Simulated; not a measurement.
# linear Zr chain, moments started antiparallel: period, moment and channels by functional

Wanted: the relaxed geometry and the open channels of the linear Zr chain, moments started antiparallel, by several methods.

Method: DFT PBE, plane waves, PAW; relaxation of a chain's period, in the first sound run; inputs show where later runs differ.

This is a report of a sequence of runs, with most program output left out.

In doubt: warnings of the run leave room for a lower electronic state (steps 2, 6), so energies may not be the lowest and differences between runs may mislead.

**1. Starting point**

The cell holds 2 atoms: 2 Zr. Cell: a = 7.500 Å, b = 7.500 Å, c = 6.650 Å, α = 90.0°, β = 90.0°, γ = 90.0°. Vacuum lies along a and b. The structure's axis is c.

**2. Relaxing the period, level PBE, cutoff 420 eV**

Band widths follow the bond lengths, so the chain is relaxed first. The atoms and the third cell vector are free; the box across stays fixed as vacuum. Moments are seeded so that a magnetic state can form if it lies lower. A Fermi-Dirac smearing is set since the result may be a metal. The pressure printed is a third of the stress's trace over the whole box, vacuum included; only the stress along the axis is relaxed.

Contents of input.yaml:

```yaml
crystal:
  lattice:
    - [7.5, 0.0, 0.0]
    - [0.0, 7.5, 0.0]
    - [0.0, 0.0, 6.65]
  atoms:
    - { symbol: Zr, position: [0.5, 0.5, 0.0], spin: 1.0 }
    - { symbol: Zr, position: [0.5, 0.5, 0.5], spin: -1.0 }
magnetization:
  spin_polarized: true
kpoints:
  mp_grid: { grid: [1, 1, 13] }
scf:
  occupations: { method: fermi_dirac, width: 0.05 }
hamiltonian:
  xc: pbe
relax:
  cell: { fix: [a, b, alpha, beta, gamma] }
  max_steps: 60
```

Launch:

```sh
$ dft run input.yaml --threads 4 --pin off --max-ram 8192MiB --backend cpu --events-out ev --progress --plain --runs-dir out
```

Run time: 22 s. Hardware: 4 threads of Arm Neoverse V2, shared host; peak memory 0.64 GiB.

Step by step:

| step | energy less that of the first step (eV) | largest force component (eV/Å) | pressure (GPa) | volume (Å³) |
| --- | --- | --- | --- | --- |
| 1 | 0.0000 | 0.0000 | -1.42 | 374.06 |
| 2 | -0.4400 | 0.0000 | -1.70 | 355.36 |
| 3 | -1.0136 | 0.0000 | -1.86 | 337.13 |
| 4 | -1.5190 | 0.0000 | -1.62 | 318.89 |
| 5 | -1.8841 | 0.0000 | -1.10 | 300.66 |
| 6 | -2.0024 | 0.0000 | -0.13 | 282.42 |
| 7 | -2.0075 | 0.0000 | -0.33 | 285.40 |
| 8* | -1.9734 | 0.0000 | -0.29 | 285.40 |
| 9 | -1.9738 | 0.0000 | -0.34 | 286.24 |
| 10* | -1.9738 | 0.0000 | -0.34 | 286.24 |

Relaxation steps marked * repeat the geometry before them on a plane-wave basis chosen anew for their cell, so energy and pressure can jump there.

Forces are held to the 16 operations that the run works with; a distortion that breaks them can't arise in this run.

| cell as run | before | after | change |
| --- | --- | --- | --- |
| c (Å) | 6.650 | 5.089 | -23.5 % |

Final coordinates:

```
Zr
1.0
     7.50000    0.00000    0.00000
     0.00000    7.50000    0.00000
     0.00000    0.00000    5.08873
Zr
2
Cartesian
  3.7500 3.7500 0.0000
  3.7500 3.7500 2.5444
```

Numbers from this step:

```yaml
energy_at_zero_smearing: -8360.3070 eV
cell_length_along_the_wire: 5.089 Å
```

The cell's length comes to 5.089 Å with no moment. The two atoms stand evenly on a line, so the true period is half of it. That is -23 % against the start, more than a small adjustment.

**3. The wire at its relaxed period, level PBE, cutoff 420 eV**

This step: DFT PBE, plane waves, PAW; channels and complex bands of a perfect chain.

At the relaxed period the Bloch states of the perfect chain are found at each energy: those that move forward count the open channels, and those that decay describe how a disturbance dies away inside the wire itself. An energy step of 0.035 eV is under the 0.039 eV that the program asks for its thermal average at 300 K.

Contents of input.yaml:

```yaml
crystal:
  lattice:
    - [7.5, 0.0, 0.0]
    - [0.0, 7.5, 0.0]
    - [0.0, 0.0, 5.0887325691]
  atoms:
    - { symbol: Zr, position: [0.5, 0.5, 0.0] }
    - { symbol: Zr, position: [0.5, 0.5, 0.5] }
kpoints:
  mp_grid: { grid: [1, 1, 16] }
  band_path: { path: ["Γ", Z], npoints: 60 }
scf:
  occupations: { method: fermi_dirac, width: 0.05 }
hamiltonian:
  xc: pbe
output:
  transmission:
    e_range: [-2, 2]
    de: 0.035
    kmesh: [1, 1]
    reduced_basis: true
    leads: [[0, 0]]
  dos: { projected: true, e_range: [-6, 4] }
  write_potential: true
  write_density: true
  volumetric_format: npy
  elf: true
```

It took 18 s on 4 threads; peak memory 0.6 GiB.

Numbers from this step:

| Quantity | Value |
| --- | --- |
| energy at zero smearing | -8360.3286 eV |
| channels at the energy nearest the Fermi level, one spin | 5 |
| conductance of the lead as this run defines it | 5.122 G₀ |
| band gap | 0 eV |

Open channels of the lead, one spin against energy, zero at the Fermi level:

energy (eV), open channels of the lead, one spin and a bar from the least value:
```
   -2.000       1.00 
   -1.895       1.00 
   -1.790       1.00 
   -1.685       1.00 
   -1.615       3.00 ############
   -1.510       3.00 ############
   -1.405       3.00 ############
   -1.300       3.00 ############
   -1.195       4.00 ##################
   -1.090       4.00 ##################
   -0.985       4.00 ##################
   -0.915       4.00 ##################
   -0.810       4.00 ##################
   -0.705       4.00 ##################
   -0.600       4.00 ##################
   -0.495       4.00 ##################
   -0.390       4.00 ##################
   -0.285       4.00 ##################
   -0.215       4.00 ##################
   -0.110       5.00 ########################
   -0.005       5.00 ########################
    0.100       6.00 ##############################
    0.205       6.00 ##############################
    0.310       6.00 ##############################
    0.415       6.00 ##############################
    0.485       6.00 ##############################
    0.590       6.00 ##############################
    0.695       6.00 ##############################
    0.800       6.00 ##############################
    0.905       6.00 ##############################
    1.010       6.00 ##############################
    1.115       6.00 ##############################
    1.185       6.00 ##############################
    1.290       6.00 ##############################
    1.395       6.00 ##############################
    1.500       6.00 ##############################
    1.605       4.00 ##################
    1.710       4.00 ##################
    1.815       4.00 ##################
    1.885       4.00 ##################
```

The slowest values at each energy, most degenerate partners merged, listed up to 1.5 1/Å. Im kz of the slowest decaying states against energy, zero at the Fermi level:

| energy (eV) | decay 1 (Å⁻¹) | decay 2 (Å⁻¹) | decay 3 (Å⁻¹) | decay 4 (Å⁻¹) |
| --- | --- | --- | --- | --- |
| -2.000 | 0.250 | 0.424 | 0.806 | 0.850 |
| -1.790 | 0.158 | 0.357 | 0.763 | 0.809 |
| -1.615 | 0.294 | 0.724 | 0.772 | 1.06 |
| -1.405 | 0.201 | 0.675 | 0.725 | 1.03 |
| -1.195 | 0.621 | 0.674 | 1.01 | 1.12 |
| -0.985 | 0.560 | 0.617 | 0.976 | 1.10 |
| -0.810 | 0.503 | 0.565 | 0.950 | 1.08 |
| -0.600 | 0.423 | 0.494 | 0.919 | 1.05 |
| -0.390 | 0.322 | 0.409 | 0.886 | 1.02 |
| -0.215 | 0.197 | 0.319 | 0.857 | 1.00 |
| -0.005 | 0.144 | 0.820 | 0.972 | 1.14 |
| 0.205 | 0.782 | 0.942 | 1.11 | 1.26 |
| 0.415 | 0.740 | 0.912 | 1.09 | 1.24 |
| 0.590 | 0.703 | 0.886 | 1.06 | 1.22 |
| 0.800 | 0.654 | 0.853 | 1.03 | 1.20 |
| 1.010 | 0.598 | 0.819 | 1.01 | 1.18 |
| 1.185 | 0.543 | 0.790 | 0.980 | 1.16 |
| 1.395 | 0.455 | 0.753 | 0.948 | 1.13 |
| 1.605 | 0.249 | 0.714 | 0.915 | 1.11 |
| 1.815 | 0.305 | 0.673 | 0.881 | 1.08 |

The electronic bands at the labelled points (eV, zero at the Fermi level):

| point | band 9 | band 10 | band 11 | band 12 | band 13 | band 14 | band 15 | band 16 |
| --- | --- | --- | --- | --- | --- | --- | --- | --- |
| Γ | -2.47 | -1.65 | -1.65 | -1.20 | -0.11 | 0.05 | 1.55 | 1.55 |
| halfway | -1.60 | -1.14 | -1.14 | -0.56 | 0.13 | 0.28 | 1.33 | 1.33 |
| Z | -0.27 | -0.27 | 0.17 | 0.17 | 0.17 | 0.17 | 0.81 | 0.81 |

Electrostatic potential energy in the ca plane at fractional y = 0.500, with atoms of Zr within 0.2 Å of it. With pseudopotentials it is smooth inside the atoms' cores, unlike the true potential.

Values in eV, 20 rows by 14 columns, each cell a mean:
```
  3   3   3   3   3   3   3   3   3   3   3   3   3   3
  3   3   3   3   3   3   3   3   3   3   3   3   3   3
  3   3   3   3   3   3   3   3   3   3   3   3   3   3
  2   3   3   3   3   3   2   2   3   3   3   3   3   2
  1   2   2   2   2   2   1   1   2   2   2   2   2   1
 -1  -1   1   1   1   0  -1  -1  -1   1   1   1   0  -1
 -8  -6  -2   0  -1  -4  -7  -8  -6  -2   0  -1  -4  -7
-29 -19  -8  -3  -5 -13 -25 -29 -19  -8  -3  -5 -13 -25
-65 -48 -20  -7 -11 -32 -59 -65 -48 -20  -7 -11 -32 -59
-71 -65 -30 -10 -16 -47 -71 -71 -65 -30 -10 -16 -47 -71
-71 -59 -26  -9 -14 -41 -69 -71 -59 -26  -9 -14 -41 -69
-47 -32 -13  -5  -7 -20 -41 -47 -32 -13  -5  -7 -20 -41
-15 -10  -4  -1  -2  -7 -13 -15 -10  -4  -1  -2  -7 -13
 -4  -2   0   1   0  -1  -3  -4  -2   0   1   0  -1  -3
  0   1   2   2   2   1   1   0   1   2   2   2   1   1
  2   2   2   3   3   2   2   2   2   2   3   3   2   2
  3   3   3   3   3   3   3   3   3   3   3   3   3   3
  3   3   3   3   3   3   3   3   3   3   3   3   3   3
  3   3   3   3   3   3   3   3   3   3   3   3   3   3
  3   3   3   3   3   3   3   3   3   3   3   3   3   3
```
Columns run along c (5.1 Å; values clipped at the 3rd and 97th percentile), rows up along a (7.5 Å). Atoms in or near the plane, at fractional coordinates: Zr at (0.00, 0.50), Zr at (0.50, 0.50).

Valence density in the ca plane at fractional y = 0.500, with atoms of Zr within 0.2 Å of it. It is the smooth field of the valence electrons, not physical close to the nuclei.

Values in e/Å³, 20 rows by 14 columns, each cell a mean:
```
0.0 0.0 0.0 0.0 0.0 0.0 0.0 0.0 0.0 0.0 0.0 0.0 0.0 0.0
0.0 0.0 0.0 0.0 0.0 0.0 0.0 0.0 0.0 0.0 0.0 0.0 0.0 0.0
0.0 0.0 0.0 0.0 0.0 0.0 0.0 0.0 0.0 0.0 0.0 0.0 0.0 0.0
0.0 0.0 0.0 0.0 0.0 0.0 0.0 0.0 0.0 0.0 0.0 0.0 0.0 0.0
0.0 0.0 0.0 0.0 0.0 0.0 0.0 0.0 0.0 0.0 0.0 0.0 0.0 0.0
0.1 0.1 0.1 0.1 0.1 0.1 0.1 0.1 0.1 0.1 0.1 0.1 0.1 0.1
0.2 0.2 0.1 0.1 0.1 0.2 0.2 0.2 0.2 0.1 0.1 0.1 0.2 0.2
1.3 0.8 0.4 0.3 0.3 0.6 1.1 1.3 0.8 0.4 0.3 0.3 0.6 1.1
3.6 2.6 1.0 0.4 0.6 1.7 3.3 3.6 2.6 1.0 0.4 0.6 1.7 3.3
3.4 3.7 1.7 0.6 0.9 2.7 3.8 3.4 3.7 1.7 0.6 0.9 2.7 3.8
3.9 3.4 1.4 0.5 0.7 2.3 3.9 3.9 3.4 1.4 0.5 0.7 2.3 3.9
2.4 1.6 0.6 0.3 0.4 1.0 2.1 2.4 1.6 0.6 0.3 0.4 1.0 2.1
0.5 0.4 0.2 0.2 0.2 0.3 0.5 0.5 0.4 0.2 0.2 0.2 0.3 0.5
0.1 0.1 0.1 0.1 0.1 0.1 0.1 0.1 0.1 0.1 0.1 0.1 0.1 0.1
0.0 0.0 0.0 0.0 0.0 0.0 0.0 0.0 0.0 0.0 0.0 0.0 0.0 0.0
0.0 0.0 0.0 0.0 0.0 0.0 0.0 0.0 0.0 0.0 0.0 0.0 0.0 0.0
0.0 0.0 0.0 0.0 0.0 0.0 0.0 0.0 0.0 0.0 0.0 0.0 0.0 0.0
0.0 0.0 0.0 0.0 0.0 0.0 0.0 0.0 0.0 0.0 0.0 0.0 0.0 0.0
0.0 0.0 0.0 0.0 0.0 0.0 0.0 0.0 0.0 0.0 0.0 0.0 0.0 0.0
0.0 0.0 0.0 0.0 0.0 0.0 0.0 0.0 0.0 0.0 0.0 0.0 0.0 0.0
```
Columns run along c (5.1 Å), rows up along a (7.5 Å). Atoms in or near the plane, at fractional coordinates: Zr at (0.00, 0.50), Zr at (0.50, 0.50).

ELF in the ca plane at fractional y = 0.500, with atoms of Zr within 0.2 Å of it. It is the smooth field of the valence electrons, not physical close to the nuclei.

Ten even steps from '0' (0.07) to '9' (0.78), each cell a mean:
```
11000011100001
21111122111112
22343322234332
23566422356642
12577421257742
01576300157630
11365211136521
86343478634347
99634899963489
18724851872485
59634875963487
98433699843369
43354234335423
01476200147620
02587410258741
13576421357642
23455322345532
22222222222222
11000111100011
10000011000001
```
Columns run along c (5.1 Å), rows up along a (7.5 Å). Atoms in or near the plane, at fractional coordinates: Zr at (0.00, 0.50), Zr at (0.50, 0.50).

By hand: the program gives 7.0546 × 10^14 S/m² over the cell's cross-section of 56.25 Å² = 5.625 × 10^-19 m², so one cell conducts 3.968 × 10^-4 S. Divided by G0 = 2e²/h = 7.748 × 10^-5 S this is 5.12 G0, a resistance of 2.52 kΩ.

At the computed energy nearest the Fermi level there are 5 channels a spin, and the thermal average gives 5.12 G₀.

**4. The relaxed wire, cutoff 500 eV**

This step: DFT r2SCAN, plane waves, PAW; relaxation of a chain's period.

The relaxation is repeated under another functional. r2SCAN also reads the kinetic-energy density; it often gives larger moments and wider gaps than PBE, at a higher cost. Against the first PBE run of this kind, the cutoff is 500 eV against 420.

Contents of input.yaml:

```yaml
crystal:
  lattice:
    - [7.5, 0.0, 0.0]
    - [0.0, 7.5, 0.0]
    - [0.0, 0.0, 6.65]
  atoms:
    - { symbol: Zr, position: [0.5, 0.5, 0.0], spin: 1.0 }
    - { symbol: Zr, position: [0.5, 0.5, 0.5], spin: -1.0 }
magnetization:
  spin_polarized: true
kpoints:
  mp_grid: { grid: [1, 1, 13] }
scf:
  occupations: { method: fermi_dirac, width: 0.05 }
hamiltonian:
  xc: r2scan
relax:
  cell: { fix: [a, b, alpha, beta, gamma] }
  max_steps: 60
```

Wall time 64 s (4 threads); peak memory 1.4 GiB; 4.1 min of CPU time.

Relaxation path:

| step | energy less that of the first step (eV) | largest force component (eV/Å) | pressure (GPa) | volume (Å³) |
| --- | --- | --- | --- | --- |
| 1 | 0.0000 | 0.0000 | -0.96 | 374.06 |
| 2 | -0.2018 | 0.0000 | -0.91 | 359.16 |
| 3 | -0.5109 | 0.0000 | -1.66 | 340.92 |
| 4 | -0.9626 | 0.0000 | -1.57 | 322.69 |
| 5 | -1.3457 | 0.0000 | -1.27 | 304.45 |
| 6 | -1.5164 | 0.0000 | -0.47 | 286.22 |
| 7 | -1.5172 | 0.0000 | -0.42 | 285.22 |
| 8* | -1.5150 | 0.0000 | -0.42 | 285.22 |

Relaxation steps marked * repeat the geometry before them on a plane-wave basis chosen anew for their cell, so energy and pressure can jump there.

The run keeps the 16 symmetry operations that it works with, so distortions that break them were not tested.

| cell as run | before | after | change |
| --- | --- | --- | --- |
| c (Å) | 6.650 | 5.071 | -23.8 % |

The relaxed structure:

```xyz
2
Lattice="7.5000 0.0000 0.0000 0.0000 7.5000 0.0000 0.0000 0.0000 5.0706" Properties=species:S:1:pos:R:3
Zr    3.7500    3.7500    0.0000
Zr    3.7500    3.7500    2.5353
```

The cell's length comes to 5.071 Å, -0.4 % against the first run, with an absolute moment of 0.51 μB a cell. That is -24 % against the start, more than a small adjustment.

The cell shrank by 23.8 % in its periodic edges.

**5. The perfect wire, level r2SCAN, cutoff 500 eV**

This step: DFT r2SCAN, plane waves, PAW; channels and complex bands of a perfect chain.

The channels are counted again under r2SCAN, at the period that it gave. Its window is narrower, to save time.

Contents of input.yaml:

```yaml
crystal:
  lattice:
    - [7.5, 0.0, 0.0]
    - [0.0, 7.5, 0.0]
    - [0.0, 0.0, 5.0705958894]
  atoms:
    - { symbol: Zr, position: [0.5, 0.5, 0.0], spin: 0.16 }
    - { symbol: Zr, position: [0.5, 0.5, 0.5], spin: -0.16 }
magnetization:
  spin_polarized: true
kpoints:
  mp_grid: { grid: [1, 1, 16] }
  band_path: { path: ["Γ", Z], npoints: 60 }
scf:
  occupations: { method: fermi_dirac, width: 0.05 }
hamiltonian:
  xc: r2scan
output:
  transmission:
    e_range: [-0.7, 0.7]
    de: 0.035
    kmesh: [1, 1]
    reduced_basis: true
    leads: [[0, 0]]
  dos: { projected: true, e_range: [-6, 4] }
```

Wall time 3.4 min (4 threads); peak memory 1.1 GiB.

At the computed energy nearest the Fermi level there are 3 spin-up and 3 spin-down channels, and the thermal average gives 2.96 G₀. The absolute moment is 1.18 μB here against 0.51 μB at the end of the relaxation, so the two runs did not end in the same magnetic state.

**6. The relaxed wire**

This step: DFT RPBE, plane waves, PAW; relaxation of a chain's period.

The relaxation is repeated under another functional. RPBE strengthens the exchange enhancement and tends to longer, weaker bonds than PBE.

input.yaml, the sections that differ from step 5:

```yaml
crystal:
  lattice:
    - [7.5, 0.0, 0.0]
    - [0.0, 7.5, 0.0]
    - [0.0, 0.0, 6.65]
  atoms:
    - { symbol: Zr, position: [0.5, 0.5, 0.0], spin: 1.0 }
    - { symbol: Zr, position: [0.5, 0.5, 0.5], spin: -1.0 }
kpoints:
  mp_grid: { grid: [1, 1, 13] }
hamiltonian:
  xc: rpbe
relax:
  cell: { fix: [a, b, alpha, beta, gamma] }
  max_steps: 60
# magnetization, scf: as in step 5
# output: removed
```

The job ended after 23 s (4 threads; peak memory 0.65 GiB; 83 s of CPU time).

Step by step:

| step | energy less that of the first step (eV) | largest force component (eV/Å) | pressure (GPa) | volume (Å³) |
| --- | --- | --- | --- | --- |
| 1 | 0.0000 | 0.0000 | -1.20 | 374.06 |
| 2 | -0.3488 | 0.0000 | -1.43 | 355.77 |
| 3 | -0.7910 | 0.0000 | -1.67 | 337.53 |
| 4 | -1.3074 | 0.0000 | -1.45 | 319.30 |
| 5 | -1.6200 | 0.0000 | -0.92 | 301.06 |
| 6 | -1.6819 | 0.0000 | 0.06 | 282.82 |
| 7 | -1.7001 | 0.0000 | -0.30 | 288.38 |
| 8* | -1.6621 | 0.0000 | -0.28 | 288.38 |
| 9 | -1.6623 | 0.0000 | -0.32 | 289.02 |
| 10* | -1.6623 | 0.0000 | -0.32 | 289.02 |

Relaxation steps marked * repeat the geometry before them on a plane-wave basis chosen anew for their cell, so energy and pressure can jump there.

The run keeps the 16 symmetry operations that it works with, so distortions that break them were not tested.

| cell as run | before | after | change |
| --- | --- | --- | --- |
| c (Å) | 6.650 | 5.138 | -22.7 % |

The relaxed structure:

```xyz
2
Lattice="7.5000 0.0000 0.0000 0.0000 7.5000 0.0000 0.0000 0.0000 5.1382" Properties=species:S:1:pos:R:3
Zr    3.7500    3.7500    0.0000
Zr    3.7500    3.7500    2.5691
```

The cell's length comes to 5.138 Å, +1.0 % against the first run, with no moment. The two atoms stand evenly on a line, so the true period is half of it. That is -23 % against the start, more than a small adjustment.

The cell shrank by 22.7 % in its periodic edges.

**7. The wire at its relaxed period, level RPBE, cutoff 420 eV**

This step: DFT RPBE, plane waves, PAW; channels and complex bands of a perfect chain.

The channels are counted again under RPBE, at the period that it gave.

Contents of input.yaml:

```yaml
crystal:
  lattice:
    - [7.5, 0.0, 0.0]
    - [0.0, 7.5, 0.0]
    - [0.0, 0.0, 5.1382068959]
  atoms:
    - { symbol: Zr, position: [0.5, 0.5, 0.0] }
    - { symbol: Zr, position: [0.5, 0.5, 0.5] }
kpoints:
  mp_grid: { grid: [1, 1, 16] }
  band_path: { path: ["Γ", Z], npoints: 60 }
scf:
  occupations: { method: fermi_dirac, width: 0.05 }
hamiltonian:
  xc: rpbe
output:
  transmission:
    e_range: [-2, 2]
    de: 0.035
    kmesh: [1, 1]
    reduced_basis: true
    leads: [[0, 0]]
  dos: { projected: true, e_range: [-6, 4] }
```

It took 18 s on 4 threads; peak memory 0.62 GiB.

At the computed energy nearest the Fermi level there are 5 channels a spin, and the thermal average gives 5.02 G₀.

[end of part 1 of 2]

[Logs are printed without paths, hosts, clocks, repeated set-up lines and the standing remarks that a program may print on its own settings, such as how far it seeks lower states.]

[Hosts, paths, dates, database ids (printed as entryN), source tags and the programs' standing remarks are cut or masked in the printed files.]
